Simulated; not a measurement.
# BiP (buckled honeycomb monolayer): band gap by G0W0 on PBEsol, part 2 of 2

Wanted: the fundamental gap of BiP (buckled honeycomb monolayer) with a many-body correction, and what it costs.

PBEsol, then G0W0 on it, plane waves, PAW. Known limits of the many-body steps: not at the basis limit; coarse mesh for a sheet; no spin-orbit coupling.

So far. Step 3 (The PBEsol band structure): The gap is indirect, with the least direct gap 0.08 eV higher.

## (4) The quasiparticle correction

Now the one-shot GW correction: screening in the RPA, then the self-energy of the levels asked for. This step takes PAW set soft_1 files.

This step: G0W0 on PBEsol, plane waves, PAW; PAW set soft_1.

Input file input.yaml:

```yaml
crystal:
  lattice:
    - [3.8173747469, 0.0, 0.0]
    - [-1.9086873734, 3.3059435066, 0.0]
    - [0.0, 0.0, 26.2]
  atoms:
    - { symbol: P, position: [0.3333333333, 0.6666666667, 0.4718319318] }
    - { symbol: Bi, position: [0.6666666667, 0.3333333333, 0.5281680682] }
  periodic: [true, true, false]
kpoints:
  mp_grid: { grid: [6, 6, 1] }
hamiltonian:
  xc: pbesol
  pseudopotentials: { kind: paw, paw: { folder: soft_1 }, xc_functional: pbe }
scf:
  occupations: { method: fixed }
  convergence: { dr2_threshold: 1.0e-10 }
gw:
  n_empty_bands: 641
  ecut_chi: 90.0
  qp_bands: [v2, c2]
  qp_kpoints: band_edges
  screening: { model: contour_deformation }
```

Run with:

```
$ dft run input.yaml --threads 4 --pin off --max-ram 17510MiB --backend cpu --events-out ev --progress --plain --runs-dir out
```

Numbers of over 12 decimals in the logs are rounded to 6 here.

The log of the run:

```text
[...]
Crystal: 2 atoms, lattice volume = 330.645 Å³
Basis set: ecut = 420 eV, 6459 PW (Γ)
Bands: 14, of which v1, the nominal top of the filled ones, is band 10 counted from 1 (9 counted from 0)
Symmetry: 6 space group operations
[...]
k-points: 7 of 36 (time reversal used)
[...]
SCF iter   1: F=—  HF=-12984.240135 eV  |F-HF|=—  |Δ(HF+E_count)|=         —  Δρ=1.36e-2  dr2=2.69e0  ethr=3.10e-3  ⟨swp⟩=7.9  Hψ=711  notcnv=0  defer=11
[...]
SCF iter  12: F=-12983.855561 eV  HF=-12983.855561 eV  |F-HF|=1.09e-11  |Δ(HF+E_count)|=  2.55e-11  Δρ=3.78e-8  dr2=2.33e-11  ethr=1.00e-12  ⟨swp⟩=2.0  Hψ=196  notcnv=0
SCF 1 converged in 12 iterations: F = -12983.855561 eV  dr2 = 2.33e-11
[...]
G₀W₀ screening: q 1/7
[... further progress lines ...]
SCF converged after 12 iterations
Free energy (F): -12983.855561 eV
[...]
Internal energy: -12983.855561 eV  (E = F + TS)
E sigma→0 (E₀):  -12983.855561 eV
Fermi energy:    -5.146236 eV
[...]
--- Band table (eV; the first three rows and the last of 7) ---
  k-point 0: bands = [... 6 lower, -12.2113, -5.6717, -5.1462, -5.1462, -3.6380, -1.5157, -1.5157, -0.9897]
  k-point 1: bands = [... 6 lower, -12.2254, -7.0698, -5.6882, -5.5538, -3.1407, -1.6062 (-1.6062°), -1.0693, -0.5148]
  k-point 2: bands = [... 6 lower, -12.8428, -8.4219, -6.4662, -5.9055, -3.7069, -1.6402, -0.8086, 0.3256]
  k-point 6: bands = [... 6 lower, -14.2204, -9.0409, -7.0376, -6.9424, -3.3568, -1.4357, -0.6863, 2.1033]
  ° read free of the cell's end (the report's vacuum.weakly_bound_levels)
--- G₀W₀: contour deformation, 7 samples at zero and on the imaginary axis and 2 off it, 36 q-points, 641 empty bands' worth ---
  eigenvalues of the whole cell's RPA ε∞ on this k-mesh (on a slab, of 1 + 4πα/V) = 1.1513, 4.3962, 4.3962; static W/v taken at q = 0 is 0.455111
  bands read: the sum over 651 bands ends inside a degenerate multiplet in 1 slot, whose members it reads at an even weight; the widest, k=0: bands 651 to 652 (counted from 1) at 1/2 each
  gw.qp_kpoints: band_edges: 7 of 7 stored k-points solved, in 1 pass; an edge of the gap read off the rows below is read off those points alone
    ik  band        ε_KS         Σx   Σc(E_QP)       V_xc       Z   E_QP_lin       E_QP  E_QP is
     0     9     -5.1462   -15.6630     0.7711   -14.4647  0.7025    -5.5810    -5.5733  root
     0    10     -5.1462   -15.6630     0.7711   -14.4647  0.7025    -5.5810    -5.5733  root
     0    11     -3.6380    -8.9847    -3.2510   -12.6641  0.7315    -3.2019    -3.2097  root
     0    12     -1.5157    -9.3259    -3.9318   -13.7473  0.6877    -1.0226    -1.0262  root
     1     9     -5.6882   -15.5541     0.9772   -14.1318  0.6994    -6.1425    -6.1333  root
     1    10     -5.5538   -13.6006     1.2177   -11.8030  0.6904    -6.1519    -6.1336  root
     1    11     -3.1407    -8.7288    -3.2812   -12.4247  0.7194    -2.7182    -2.7261  root
     1    12     -1.6062    -7.5904    -3.5917   -11.5421  0.7247    -1.2395    -1.2463  root
     2     9     -6.4662   -15.5786     1.3443   -13.7610  0.6898    -6.9518    -6.9394  root
     2    10     -5.9055   -14.6510     1.2456   -12.8824  0.6872    -6.4437    -6.4285  root
     2    11     -3.7069    -7.9725    -3.0354   -11.3365  0.7234    -3.3740    -3.3784  root
     2    12     -1.6402    -6.9029    -3.7932   -11.0410  0.7030    -1.2910    -1.2954  root
     3     9     -6.7775   -15.6044     1.4949   -13.6266  0.6852    -7.2732    -7.2604  root
     3    10     -6.6241   -14.4440     1.5352   -12.3819  0.6724    -7.1699    -7.1510  root
     3    11     -3.3918    -8.3340    -3.2852   -11.9778  0.7166    -3.0276    -3.0333  root
     3    12     -2.1734    -6.9671    -3.4742   -10.7654  0.7080    -1.8430    -1.8493  root
     4     9     -7.1045   -15.0993     1.4859   -13.1562  0.6781    -7.5738    -7.5617  root
     4    10     -5.5592   -14.4391     1.1864   -12.7090  0.6907    -6.1183    -6.1030  root
     4    11     -2.8194    -8.2279    -3.2417   -11.8251  0.7107    -2.4577    -2.4640  root
     4    12     -1.7057    -8.2607    -3.8180   -12.5044  0.7036    -1.2716    -1.2800  root
     5     9     -7.5771   -14.9929     1.9371   -12.5592  0.6597    -8.0820    -8.0737  root
     5    10     -6.2822   -14.8687     1.4288   -12.9177  0.6811    -6.8219    -6.8044  root
     5    11     -2.8659    -7.9315    -3.3080   -11.5794  0.7067    -2.5203    -2.5260  root
     5    12     -1.7986    -7.3565    -3.7268   -11.4539  0.6996    -1.4250    -1.4280  root
     6     9     -7.0376   -15.1183     1.9744   -12.6670  0.6421    -7.5360    -7.5145  root
     6    10     -6.9424   -15.0567     1.6033   -12.9192  0.6786    -7.4947    -7.4766  root
     6    11     -3.3568    -7.4131    -3.1825   -10.9353  0.7170    -3.0122    -3.0172  root
     6    12     -1.4357    -7.1348    -3.9177   -11.3693  0.6890    -1.1150    -1.1190  root
```

Elapsed: 7.2 min, on 4 threads of Arm Neoverse V1, shared host; peak memory 7.3 GiB.

This step gave:

* bands summed: 651
* plane waves in the screening matrix: 587
* q-points in the mesh: 36
* G0W0 gap on the mesh: 2.195 eV
* k of the valence top: 0, 0, 0
* k of the conduction bottom: 0, 0.3333, 0
* starting gap on the mesh: 1.439 eV
* Z at the valence top: 0.7025
* Z at the conduction bottom: 0.7234
* least direct G0W0 gap on the computed points: 2.364 eV

The gap on the mesh goes from 1.44 eV to 2.19 eV, a correction of +0.76 eV. Between the two edge states, bare exchange in place of the xc potential would open the gap by 4.56 eV, and correlation takes back 3.81 eV.

Limits: finite bands, cutoff and mesh; coarse mesh for a sheet; no spin-orbit coupling. v1 is the top filled band, c1 the lowest empty one. The levels before and after the correction (eV, zero at the valence-band top of each column):

```
           conduction bottom  valence top
Kohn-Sham               1.44         0.00
     G0W0               2.19         0.00
```

|  | level | occupation | energy (eV) |
| --- | --- | --- | --- |
| Kohn-Sham | Γ v2-v1 | 2 | 0.000 |
| Kohn-Sham | Γ c1 | 0 | 1.508 |
| Kohn-Sham | Γ c2 | 0 | 3.631 |
| Kohn-Sham | (0 0.333 0) v2 | 2 | -1.320 |
| Kohn-Sham | (0 0.333 0) v1 | 2 | -0.759 |
| Kohn-Sham | (0 0.333 0) c1 | 0 | 1.439 |
| Kohn-Sham | (0 0.333 0) c2 | 0 | 3.506 |
| G0W0 | Γ v2-v1 | 2 | 0.000 |
| G0W0 | Γ c1 | 0 | 2.364 |
| G0W0 | Γ c2 | 0 | 4.547 |
| G0W0 | (0 0.333 0) v2 | 2 | -1.366 |
| G0W0 | (0 0.333 0) v1 | 2 | -0.855 |
| G0W0 | (0 0.333 0) c1 | 0 | 2.195 |
| G0W0 | (0 0.333 0) c2 | 0 | 4.278 |

How the two edges are built up, in eV (the quasiparticle level is the starting level plus Σx plus Σc less Vxc):

| run | edge | start | Σx | Σc | Vxc | Z | QP |
| --- | --- | --- | --- | --- | --- | --- | --- |
| G0W0 | valence top | -5.15 | -15.66 | 0.77 | -14.46 | 0.70 | -5.57 |
| G0W0 | conduction bottom | -3.71 | -7.97 | -3.04 | -11.34 | 0.72 | -3.38 |

The mesh misses an edge: the PBEsol gap is 1.44 eV on it and 1.43 eV over path and its own mesh together. Taking the shift of +0.76 eV as rigid gives 2.19 eV for the zone.

## (5) Spin-orbit coupling

The many-body steps leave out spin-orbit coupling, so its effect is taken from a two-component run, with twice the bands.

This step: DFT, PBEsol with spin-orbit coupling, plane waves, PAW; PAW set soft_1.

Input file input.yaml:

```yaml
crystal:
  lattice:
    - [3.8173747469, 0.0, 0.0]
    - [-1.9086873734, 3.3059435066, 0.0]
    - [0.0, 0.0, 26.2]
  atoms:
    - { symbol: P, position: [0.3333333333, 0.6666666667, 0.4718319318] }
    - { symbol: Bi, position: [0.6666666667, 0.3333333333, 0.5281680682] }
  periodic: [true, true, false]
kpoints:
  mp_grid: { grid: [9, 9, 1] }
  band_path:
    path:
      - [0, 0, 0]
      - [0.5, 0, 0]
      - [0.3333333333333, 0.3333333333333, 0]
      - [0, 0, 0]
    npoints: 10
hamiltonian:
  xc: pbesol
  pseudopotentials: { kind: paw_fr, paw: { folder: soft_1 }, xc_functional: pbe }
scf:
  occupations: { method: fixed }
  n_extra_bands: 8
magnetization:
  noncollinear: true
  spin_orbit: true
output:
  eigenvalues: true
  forces: true
  stress: true
  write_density: true
  write_potential: true
  elf: true
  volumetric_format: npy
```

The log of the run:

```text
[...]
non-collinear run that drives no moment, with spin-orbit: no starting moment large enough to seed its density (crystal.atoms[].spin), no starting occupations that ask for one, no magnetisation constraint and no magnetic field, so the semilocal B_xc is pinned to zero
Crystal: 2 atoms, lattice volume = 330.645 Å³
Basis set: ecut = 420 eV, 6459 PW (Γ), exchange–correlation on 54×54×360 points (8 copies of the dense FFT grid, shifted against one another)
Bands: 28, of which v1, the nominal top of the filled ones, is band 20 counted from 1 (19 counted from 0)
Symmetry: 6 space group operations + 6 with time reversal
[...]
k-points: 12 of 81 (time reversal used)
Projection manifold: j_resolved (fully-relativistic pseudo-atomic orbitals)
[...]
SCF iter   1: F=—  HF=-13025.039918 eV  |F-HF|=—  |Δ(HF+E_count)|=         —  Δρ=1.24e-2  dr2=2.00e0  dr2_m=0.00e0 (ungated)  ethr=3.10e-3  |M|=0.00e0 ∫|m|=0.00e0 μB  |m|>n=0.0e0 m-floor=0.0e0 τ_xc=0.0e0  β_m=0.30  ⟨swp⟩=8.0  Hψ=1869  notcnv=0  defer=47
[...]
SCF iter   9: F=-13024.735462 eV  HF=-13024.735462 eV  |F-HF|=1.77e-8  |Δ(HF+E_count)|=   1.09e-7  Δρ=2.89e-6  dr2=3.14e-8  dr2_m=0.00e0 (ungated)  ethr=5.00e-10  |M|=0.00e0 ∫|m|=0.00e0 μB  |m|>n=0.0e0 m-floor=0.0e0 τ_xc=0.0e0  ⟨swp⟩=39.1  Hψ=5506  notcnv=0
SCF 1 converged in 9 iterations: F = -13024.735462 eV  dr2 = 3.14e-8
[...]
SCF converged after 9 iterations
Magnetization: |M| = 0.0000 μB,  M = (+0.0000, +0.0000, +0.0000) μB
Absolute magnetization: 0.0000 μB (∫|m|)
  site 0: m = (+0.0000, +0.0000, +0.0000) μB, |m| = 0.0000 μB  (R = 1.09 Å)
  site 1: m = (+0.0000, +0.0000, +0.0000) μB, |m| = 0.0000 μB  (R = 1.09 Å)
Free energy (F): -13024.735462 eV
[...]
Internal energy: -13024.735462 eV  (E = F + TS)
E sigma→0 (E₀):  -13024.735462 eV
Fermi energy:    -4.944385 eV
[...]
--- Forces (eV/Å), atoms counted from 1 ---
  atom   1  P     -0.00000000     0.00000000    -0.06176974
  atom   2  Bi     0.00000000    -0.00000000     0.06178048
  max |Σ_I F_I| component: 1.07e-5 eV/Å
--- 2D stress c σ (N/m, compression-positive) ---
        0.117960      -0.000000       0.000000
       -0.000000       0.117960       0.000000
        0.000000       0.000000       0.000000
  P = ½ c Tr σ = 0.1180 N/m
--- Band table (eV; the first three rows and the last of 12) ---
  k-point 0: bands = [... 16 lower, -5.2359, -5.2359, -4.9444, -4.9444, -3.6726, -3.6726, -2.1111 (-2.1111°), -2.1111 (-2.1111°), ... 4 higher]
  k-point 1: bands = [... 16 lower, -5.8126, -5.6146, -5.2795, -5.2614, -3.0884, -3.0706, -2.3158 (-2.3158°), -1.8251 (-1.8251°), ... 4 higher]
  k-point 2: bands = [... 16 lower, -6.3257, -5.9946, -5.4957, -5.3805, -3.6056, -3.3415, -1.9174 (-1.9174°), -1.2177 (-1.2177°), ... 4 higher]
  k-point 11: bands = [... 16 lower, -7.6208, -6.8785, -6.8290, -6.6902, -3.5744, -3.1195, -1.8071, -1.1767, ... 4 higher]
  ° read free of the cell's end (the report's vacuum.weakly_bound_levels)
```

Wall time 21 s (4 threads); peak memory 1.1 GiB.

This step gave:

```
filled bands                    : 20
gap                             : 1.065 eV
valence top at                  : Γ
conduction bottom at            : k = (0.300, 0.000, 0.000)
least direct gap                : 1.272 eV
cell height                     : 26.2 Å
thickness between outer atoms   : 1.476 Å
ionisation potential (top face) : 4.270 eV
electron affinity (top face)    : 3.205 eV
```

The gap stands −0.36 eV against PBEsol.

With spin-orbit coupling the PBEsol gap goes from 1.429 eV to 1.065 eV, a change of −0.365 eV, read at the same corners and edge points and on the mesh. Added to the G0W0 gap, 2.185 eV (2.195 eV on the mesh, less 0.010 eV for edges off it), it gives 1.820 eV.

## (6) Outcome

```
PBEsol gap                           : 1.43 eV, indirect
G0W0 gap on the mesh                 : 2.19 eV, from k = Γ to k = (0.000, 0.333, 0.000)
G0W0 gap over the zone (rigid shift) : 2.19 eV
with the spin-orbit change           : 1.82 eV
GW settings                          : 6×6×1 mesh, 641 empty bands, screening to 90 eV, PAW set soft_1 files
known limits                         : not at the basis limit; coarse mesh for a sheet
```

In words: The correction moves the gap on the mesh from 1.44 eV to 2.19 eV (+0.76 eV): the valence edge shifts by −0.43 eV and the conduction edge by +0.33 eV on the run's own scale; in a sheet such absolute shifts are far from their band limit. Z is 0.70 and 0.72 at the edges, as usual for well-defined quasiparticles. The GW step took 7.2 min, about 138 times the 3.1 s of the PBEsol step. The run is at finite bands, cutoff and mesh; with a second rung (307 bands and 54 eV gave 2.09 eV, 651 bands and 90 eV 2.19 eV), a line in one over the bands estimates the limit at 2.29 eV on this mesh. The mesh in the plane is coarse for a sheet; gap and any exciton binding can still move on denser ones.

[Paths, hosts, dates, memory and timing lines, banners, echoed tables and standing remarks are left out of the program output.]

[Logs are printed without paths, hosts, clocks, repeated set-up lines and the standing remarks that a program may print on its own settings, such as how far it seeks lower states.]

[Runs of the session that timed out or met a known fault of the program may be left out.]

[Cells called generated may have been cut or substituted from an entry of the Crystallography Open Database or the Materials Project.]

[Hosts, paths, dates, database ids (printed as entryN), source tags and the programs' standing remarks are cut or masked in the printed files.]
